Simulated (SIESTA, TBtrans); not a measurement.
# 15 atomic layers of Si(001) between NiSi2(001) leads (relaxed at zero bias, lead layers held): electron transport

Which level of theory is enough for the transmission of 15 atomic layers of Si(001) between NiSi2(001) leads (relaxed at zero bias, lead layers held)? The current runs along the third cell vector; the first and last atoms are layers of the leads.

Calculated with SIESTA 5.4.2 and TBtrans 5.4.2; PBE, numerical atomic orbitals (DZP), PseudoDojo norm-conserving files converted to PSML; other levels are named step by step, in the first sound run; inputs show where later runs differ.

### Step 1. The starting structure

The cell holds 53 atoms: 12 Ni and 41 Si. Its edges and angles: a = 3.847 Å, b = 3.847 Å, c = 54.799 Å, α = 90.0°, β = 90.0°, γ = 90.0°. Regions: left electrode layer, 12 atoms (4 Ni and 8 Si); scattering region, 29 atoms (4 Ni and 25 Si); right electrode layer, 12 atoms (4 Ni and 8 Si). The structure's axis is c.

### Step 2. Relaxing the channel

The cell was put together by a script, and a conductance hangs on how the channel binds, so the channel relaxes first, in a cell of fixed length. The input lists the atoms that are held; the electrode layers are among them, since they must match the electrode run.

RELAX.fdf reads:

```
SystemLabel RELAX
NumberOfAtoms 53
NumberOfSpecies 2
%block ChemicalSpeciesLabel
  1 28 Ni
  2 14 Si
%endblock ChemicalSpeciesLabel
LatticeConstant 1.0 Ang
%block LatticeVectors
  3.846661 0.000000 0.000000
  0.000000 3.846661 0.000000
  0.000000 0.000000 54.799500
%endblock LatticeVectors
AtomicCoordinatesFormat Ang
%block AtomicCoordinatesAndAtomicSpecies
  0.000000 0.000000 0.680000 1
  1.923330 0.000000 2.040000 2
  0.000000 1.923330 2.040000 2
  1.923330 1.923330 3.400000 1
  1.923330 0.000000 4.760000 2
  0.000000 1.923330 4.760000 2
  0.000000 0.000000 6.120000 1
  1.923330 0.000000 7.480000 2
  0.000000 1.923330 7.480000 2
  1.923330 1.923330 8.840000 1
  1.923330 0.000000 10.200000 2
  0.000000 1.923330 10.200000 2
  0.000000 0.000000 11.560000 1
  1.923330 0.000000 12.920000 2
  0.000000 1.923330 12.920000 2
  1.923330 1.923330 14.280000 1
  1.923330 0.000000 15.640000 2
  0.000000 1.923330 15.640000 2
  0.000000 0.000000 17.100000 2
  1.923330 0.000000 18.474250 2
  1.923330 1.923330 19.848500 2
  0.000000 1.923330 21.222750 2
  0.000000 0.000000 22.597000 2
  1.923330 0.000000 23.971250 2
  1.923330 1.923330 25.345500 2
  0.000000 1.923330 26.719750 2
  0.000000 0.000000 28.094000 2
  1.923330 0.000000 29.468250 2
  1.923330 1.923330 30.842500 2
  0.000000 1.923330 32.216750 2
  0.000000 0.000000 33.591000 2
  1.923330 0.000000 34.965250 2
  1.923330 1.923330 36.339500 2
  1.923330 0.000000 37.799500 2
  0.000000 1.923330 37.799500 2
  0.000000 0.000000 39.159500 1
  1.923330 0.000000 40.519500 2
  0.000000 1.923330 40.519500 2
  1.923330 1.923330 41.879500 1
  1.923330 0.000000 43.239500 2
  0.000000 1.923330 43.239500 2
  0.000000 0.000000 44.599500 1
  1.923330 0.000000 45.959500 2
  0.000000 1.923330 45.959500 2
  1.923330 1.923330 47.319500 1
  1.923330 0.000000 48.679500 2
  0.000000 1.923330 48.679500 2
  0.000000 0.000000 50.039500 1
  1.923330 0.000000 51.399500 2
  0.000000 1.923330 51.399500 2
  1.923330 1.923330 52.759500 1
  1.923330 0.000000 54.119500 2
  0.000000 1.923330 54.119500 2
%endblock AtomicCoordinatesAndAtomicSpecies
XC.Functional GGA
XC.Authors PBE
PAO.BasisSize DZP
PAO.EnergyShift 0.01 Ry
PAO.SplitNorm 0.15
Mesh.Cutoff 200 Ry
ElectronicTemperature 1200 K
Spin non-polarized
MaxSCFIterations 100
SCF.MustConverge false
SCF.DM.Tolerance 0.001
SCF.H.Tolerance 0.01 eV
SCF.Mixer.Method Pulay
SCF.Mixer.Weight 0.1
SCF.Mixer.History 8
WriteMullikenPop 1
%block kgrid.MonkhorstPack
  3 0 0 0.0
  0 3 0 0.0
  0 0 1 0.0
%endblock kgrid.MonkhorstPack
MD.TypeOfRun Broyden
MD.Steps 14
MD.MaxForceTol 0.1 eV/Ang
MD.MaxDispl 0.15 Ang
Geometry.Must.Converge false
WriteForces true
WriteMDXmol true
%block Geometry.Constraints
  atom [1 -- 12]
  atom [42 -- 53]
%endblock Geometry.Constraints
```

On the command line:

```sh
$ OMP_NUM_THREADS=1 mpirun -n 4 siesta RELAX.fdf > relax.out
```

The program printed:

```text
[set-up: chosen lines alone; mixer, timer, moment and ruler lines and repeats of a warning are left out throughout]
                           *  WELCOME TO SIESTA  *
reinit: Reading from file RELAX.fdf
reinit: System Label: RELAX
Semicore shell(s) with  8 electrons included in the valence for Ni
%block PAO.Basis                 # Define Basis set
# WARNING: This information might be incomplete!
Ni                    5                    # Species label, number of l-shells
 n=3   0   1                         # n, l, Nzeta
   2.208
   1.000
 n=4   0   2                         # n, l, Nzeta
   6.167      4.453
   1.000      1.000
 n=3   1   1                         # n, l, Nzeta
   2.442
   1.000
 n=4   1   1                         # n, l, Nzeta
   6.167
   1.000
 n=3   2   2                         # n, l, Nzeta
   3.774      2.322
   1.000      1.000
Si                    2                    # Species label, number of l-shells
 n=3   0   2                         # n, l, Nzeta
   5.392      3.847
   1.000      1.000
 n=3   1   2 P   1                   # n, l, Nzeta, Polarization, NzetaPol
   6.844      4.952
   1.000      1.000
%endblock PAO.Basis
siesta: System type = bulk
initatomlists: Number of atoms, orbitals, and projectors:     53   761   954
redata: Spin configuration                          = none
redata: Mesh Cutoff                                 =   200.0000 Ry
redata: Max. number of SCF Iter                     =      100
Total number of electrons:   380.000000
siesta: k-grid: Number of k-points = 5
  [ 1 -- 12 ]
  [ 42 -- 53 ]
                        Begin Broyden opt. move =      0
Attempting to read DM from file... Failed...
InitMesh: MESH = 36 x 36 x 480 = 622080
InitMesh: Mesh cutoff (required, used) =   200.000   212.047 Ry
[...]
iscf     Eharris(eV)        E_KS(eV)     FreeEng(eV)     dDmax    Ef(eV) dHmax(eV)
   scf:    1   -55324.871211   -58160.698850   -58161.404425  1.717791 -2.994599253.951389
   scf:    2  1008450.746017   286464.588290   286464.113181  4.233929-11.415647**********
   scf:    3   -27635.511815   -47329.224996   -47330.281232  4.672064 -4.190434603.389251
   scf:    4   -59845.033496   -59443.837647   -59444.327592  1.269865 -3.921226 26.295658
   scf:    5   -59445.631988   -59480.988470   -59481.426126  0.122849 -3.923434 18.904951
   scf:    6   -59492.140907   -59496.302120   -59496.679250  0.056615 -3.939232  5.639356
   scf:    7   -59489.239412   -59494.834407   -59495.216490  0.025590 -3.939451 15.703546
   scf:    8   -59496.410093   -59497.163009   -59497.542342  0.007808 -3.939274  6.124954
   scf:    9   -59498.004127   -59497.666100   -59498.043599  0.010977 -3.936016  4.262412
   scf:   10   -59498.097149   -59497.900194   -59498.278005  0.012234 -3.928730  2.872543
   scf:   11   -59498.170164   -59498.147716   -59498.529213  0.027521 -3.912436  1.515132
   scf:   12   -59498.149628   -59498.179094   -59498.558695  0.003103 -3.911256  1.081478
[... 39 or more further cycles, with the geometry moves between them ...]
   scf:    1   -59492.764886   -59496.586791   -59496.967424  0.013278 -3.914311 11.531180
   scf:    2   524175.677722   134885.081131   134884.330398  3.079473 -4.874268**********
   scf:    3   -60315.019669   -59497.727338   -59498.106307  3.071623 -3.883659  5.494347
   scf:    4   -59495.510528   -59497.658124   -59498.033416  0.012929 -3.908800  7.602815
   scf:    5   -59497.807450   -59498.201355   -59498.575232  0.004527 -3.910620  4.582290
   scf:    6   -59498.405355   -59498.371375   -59498.743367  0.003988 -3.907553  2.545787
   scf:    7   -59498.433446   -59498.404990   -59498.776200  0.000840 -3.908430  2.187461
   scf:    8   -59498.433081   -59498.419633   -59498.790441  0.000285 -3.909255  1.939805
   scf:    9   -59498.469998   -59498.447505   -59498.817366  0.000474 -3.910972  1.285382
   scf:   10   -59498.472195   -59498.461271   -59498.830405  0.000307 -3.912536  0.823497
   scf:   11   -59498.473128   -59498.471440   -59498.839394  0.000551 -3.915260  0.019362
   scf:   12   -59498.471499   -59498.471473   -59498.839402  0.000030 -3.915347  0.007146
SCF Convergence by DM+H criterion
max |DM_out - DM_in|         :     0.0000298137
max |H_out - H_in|      (eV) :     0.0071462872
SCF cycle converged after 12 iterations
[...]
siesta: E_KS(eV) =           -59498.4715
[...]
Max    0.081431    constrained
[...]
outcoor: Relaxed atomic coordinates (Ang):
[...]
siesta: Final energy (eV):
siesta:  Band Struct. =  -10094.400388
siesta:       Kinetic =   27555.383455
siesta:       Hartree =  235894.299703
siesta:         Edftu =       0.000000
siesta:       Eso     =       0.000000
siesta:    Ext. field =       0.000000
siesta:         Exch. =   -8171.359879
siesta:         Corr. =    -585.112895
siesta:     Bulk bias =       0.000000
siesta:   Exch.-corr. =   -8756.472773
siesta:  Ion-electron = -500336.618795
siesta:       Ion-ion =  186144.936938
siesta:       Ekinion =       0.000000
siesta: D3 dispersion =       0.000000
siesta:         Total =  -59498.471473
siesta:         Fermi =      -3.915347
[...]
WARNING: BASIS_ENTHALPY and BASIS_HARRIS_ENTHALPY files are deprecated. They will be removed in future releases.
[...]
Job completed
Job completed
```

Wall time 4.8 min (4 MPI ranks of Arm Neoverse V2, shared host); peak memory 1.3 GiB.

The steps of the relaxation:

| step | energy less that of the first step (eV) |
| --- | --- |
| 1 | 0.0000 |
| 2 | -0.0646 |
| 3 | -0.1737 |

The atoms that moved most (Å):

| atom | dx | dy | dz | length |
| --- | --- | --- | --- | --- |
| Si34 | 0.000 | 0.000 | 0.103 | 0.103 |
| Si17 | 0.000 | 0.000 | -0.103 | 0.103 |
| Si18 | 0.000 | 0.000 | 0.069 | 0.069 |
| Si35 | 0.000 | 0.000 | -0.069 | 0.069 |
| Si20 | 0.000 | 0.000 | 0.029 | 0.029 |
| Si32 | 0.000 | 0.000 | -0.028 | 0.028 |
| Si21 | 0.000 | 0.000 | 0.012 | 0.012 |
| Si31 | 0.000 | 0.000 | -0.012 | 0.012 |

This step gave:

* free energy: -59498.8394 eV
* Fermi energy: -3.915 eV
* orbitals: 761
* largest force component on a free atom: 0.08143 eV/Å
* geometry steps: 4

The path lists 3 of the run's 4 geometries; the energy of the last one is missing from the table. From the first geometry to the last the energy changes by -0.181 eV.

### Step 3. One principal layer of the lead

This step: PBE, numerical atomic orbitals (DZP), PseudoDojo norm-conserving files converted to PSML; periodic bulk run (SIESTA 5.4.2).

System of this step: principal layer of the lead. The cell holds 12 atoms: 4 Ni and 8 Si. Its edges and angles: a = 3.847 Å, b = 3.847 Å, c = 10.880 Å, α = 90.0°, β = 90.0°, γ = 90.0°. The structure's axis is c.

The half-infinite leads enter through self-energies, which come from the Hamiltonian of one bulk principal layer. This run also gives the lead's Fermi level, to which the junction is matched.

ELEC.fdf reads:

```
SystemLabel ELEC
NumberOfAtoms 12
NumberOfSpecies 2
%block ChemicalSpeciesLabel
  1 28 Ni
  2 14 Si
%endblock ChemicalSpeciesLabel
LatticeConstant 1.0 Ang
%block LatticeVectors
  3.846661 0.000000 0.000000
  0.000000 3.846661 0.000000
  0.000000 0.000000 10.880000
%endblock LatticeVectors
AtomicCoordinatesFormat Ang
%block AtomicCoordinatesAndAtomicSpecies
  0.000000 0.000000 0.680000 1
  1.923330 0.000000 2.040000 2
  0.000000 1.923330 2.040000 2
  1.923330 1.923330 3.400000 1
  1.923330 0.000000 4.760000 2
  0.000000 1.923330 4.760000 2
  0.000000 0.000000 6.120000 1
  1.923330 0.000000 7.480000 2
  0.000000 1.923330 7.480000 2
  1.923330 1.923330 8.840000 1
  1.923330 0.000000 10.200000 2
  0.000000 1.923330 10.200000 2
%endblock AtomicCoordinatesAndAtomicSpecies
XC.Functional GGA
XC.Authors PBE
PAO.BasisSize DZP
PAO.EnergyShift 0.01 Ry
PAO.SplitNorm 0.15
Mesh.Cutoff 300 Ry
ElectronicTemperature 300 K
Spin non-polarized
MaxSCFIterations 200
SCF.MustConverge true
SCF.DM.Tolerance 0.0001
SCF.H.Tolerance 0.001 eV
SCF.Mixer.Method Pulay
SCF.Mixer.Weight 0.05
SCF.Mixer.History 10
WriteMullikenPop 1
%block kgrid.MonkhorstPack
  6 0 0 0.0
  0 6 0 0.0
  0 0 10 0.0
%endblock kgrid.MonkhorstPack
Diag.ParallelOverK true
TS.HS.Save true
TS.DE.Save true
```

On the command line:

```sh
$ OMP_NUM_THREADS=1 mpirun -n 4 siesta ELEC.fdf > periodic.lead.out
```

The program printed:

```text
[set-up: chosen lines alone; mixer, timer, moment and ruler lines and repeats of a warning are left out throughout]
                           *  WELCOME TO SIESTA  *
reinit: Reading from file ELEC.fdf
reinit: System Label: ELEC
Semicore shell(s) with  8 electrons included in the valence for Ni
%block PAO.Basis                 # Define Basis set
# WARNING: This information might be incomplete!
Ni                    5                    # Species label, number of l-shells
 n=3   0   1                         # n, l, Nzeta
   2.208
   1.000
 n=4   0   2                         # n, l, Nzeta
   6.167      4.453
   1.000      1.000
 n=3   1   1                         # n, l, Nzeta
   2.442
   1.000
 n=4   1   1                         # n, l, Nzeta
   6.167
   1.000
 n=3   2   2                         # n, l, Nzeta
   3.774      2.322
   1.000      1.000
Si                    2                    # Species label, number of l-shells
 n=3   0   2                         # n, l, Nzeta
   5.392      3.847
   1.000      1.000
 n=3   1   2 P   1                   # n, l, Nzeta, Polarization, NzetaPol
   6.844      4.952
   1.000      1.000
%endblock PAO.Basis
siesta: System type = bulk
initatomlists: Number of atoms, orbitals, and projectors:     12   180   216
redata: Spin configuration                          = none
redata: Mesh Cutoff                                 =   300.0000 Ry
redata: Max. number of SCF Iter                     =      200
Total number of electrons:   104.000000
siesta: k-grid: Number of k-points = 204
Attempting to read DM from file... Failed...
InitMesh: MESH = 48 x 48 x 120 = 276480
InitMesh: Mesh cutoff (required, used) =   300.000   336.207 Ry
[...]
iscf     Eharris(eV)        E_KS(eV)     FreeEng(eV)     dDmax    Ef(eV) dHmax(eV)
   scf:    1   -18777.183513   -19062.535487   -19062.541003  1.597905 -2.177075 38.068477
   scf:    2   -19205.392077   -19143.974505   -19143.979921  0.187295 -2.601278 21.899281
   scf:    3   -19191.070126   -19182.183376   -19182.193745  0.189200 -3.497025  2.023338
   scf:    4   -19178.293443   -19181.232548   -19181.239937  0.065159 -3.787341  3.479572
   scf:    5   -19182.729747   -19182.056577   -19182.064379  0.049859 -3.746356  2.400752
   scf:    6   -19182.173423   -19182.512414   -19182.521744  0.023427 -3.576687  0.840289
   scf:    7   -19182.588806   -19182.573654   -19182.582074  0.006071 -3.618702  0.049018
   scf:    8   -19182.571824   -19182.573442   -19182.581715  0.002244 -3.623916  0.091742
   scf:    9   -19182.574336   -19182.574044   -19182.582371  0.000520 -3.620293  0.026455
   scf:   10   -19182.573887   -19182.574038   -19182.582404  0.000353 -3.617942  0.018081
   scf:   11   -19182.574068   -19182.574054   -19182.582416  0.000074 -3.618247  0.013499
mix: Pulay -- inversion failed, > SVD [rank/size] 4 / 9
   scf:   12   -19182.574049   -19182.574051   -19182.582414  0.000011 -3.618196  0.014276
   scf:   13   -19182.574096   -19182.574080   -19182.582431  0.000100 -3.618898  0.000961
   scf:   14   -19182.574082   -19182.574081   -19182.582431  0.000007 -3.618950  0.000012
SCF Convergence by DM+H criterion
max |DM_out - DM_in|         :     0.0000073206
max |H_out - H_in|      (eV) :     0.0000118662
SCF cycle converged after 14 iterations
[...]
siesta: E_KS(eV) =           -19182.5741
[...]
Max    0.000005    constrained
[...]
siesta: Final energy (eV):
siesta:  Band Struct. =   -3127.168437
siesta:       Kinetic =    8947.798255
siesta:       Hartree =    7856.340555
siesta:         Edftu =       0.000000
siesta:       Eso     =       0.000000
siesta:    Ext. field =       0.000000
siesta:         Exch. =   -2513.966999
siesta:         Corr. =    -165.700561
siesta:     Bulk bias =       0.000000
siesta:   Exch.-corr. =   -2679.667560
siesta:  Ion-electron =  -25004.044324
siesta:       Ion-ion =   -8303.001007
siesta:       Ekinion =       0.000000
siesta: D3 dispersion =       0.000000
siesta:         Total =  -19182.574081
siesta:         Fermi =      -3.618950
[...]
WARNING: BASIS_ENTHALPY and BASIS_HARRIS_ENTHALPY files are deprecated. They will be removed in future releases.
[...]
Mulliken Atomic Populations:
Atom #   charge [q] valence [e]  Species
     1     0.341041   17.658959  Ni
     2    -0.170521    4.170521  Si
     3    -0.170521    4.170521  Si
     4     0.341041   17.658959  Ni
     5    -0.170521    4.170521  Si
     6    -0.170521    4.170521  Si
     7     0.341041   17.658959  Ni
     8    -0.170521    4.170521  Si
     9    -0.170521    4.170521  Si
    10     0.341041   17.658959  Ni
    11    -0.170521    4.170521  Si
    12    -0.170521    4.170521  Si
--------------------
 Total     0.000000
[...]
Job completed
Job completed
```

Elapsed: 36 s, on 4 MPI ranks; peak memory 0.95 GiB.

Numbers from this step:

```yaml
free_energy: -19182.5824 eV
fermi_energy: -3.619 eV
orbitals: 180
largest_coupling_past_the_next_principal_layer: 0 eV
```

SIESTA lists orbital radii in bohr. The longest on the lead's atoms, 6.84 bohr, is 3.62 Å, so two such orbitals overlap up to 7.24 Å; the nearest atoms of layers two apart are 12.39 Å apart. The projectors of the pseudopotentials let the Hamiltonian reach a little farther than the overlap.

A principal layer may touch only the next one. The stored Hamiltonian has no element past the next layer.

(Part 1 of 3 ends here.)

[Logs are printed without paths, hosts, clocks, repeated set-up lines and the standing remarks that a program may print on its own settings, such as how far it seeks lower states.]

[Hosts, paths, dates, database ids (printed as entryN), source tags and the programs' standing remarks are cut or masked in the printed files.]

[The hand estimate by Mott's formula is printed only where it lies within 25 % of the full integral.]
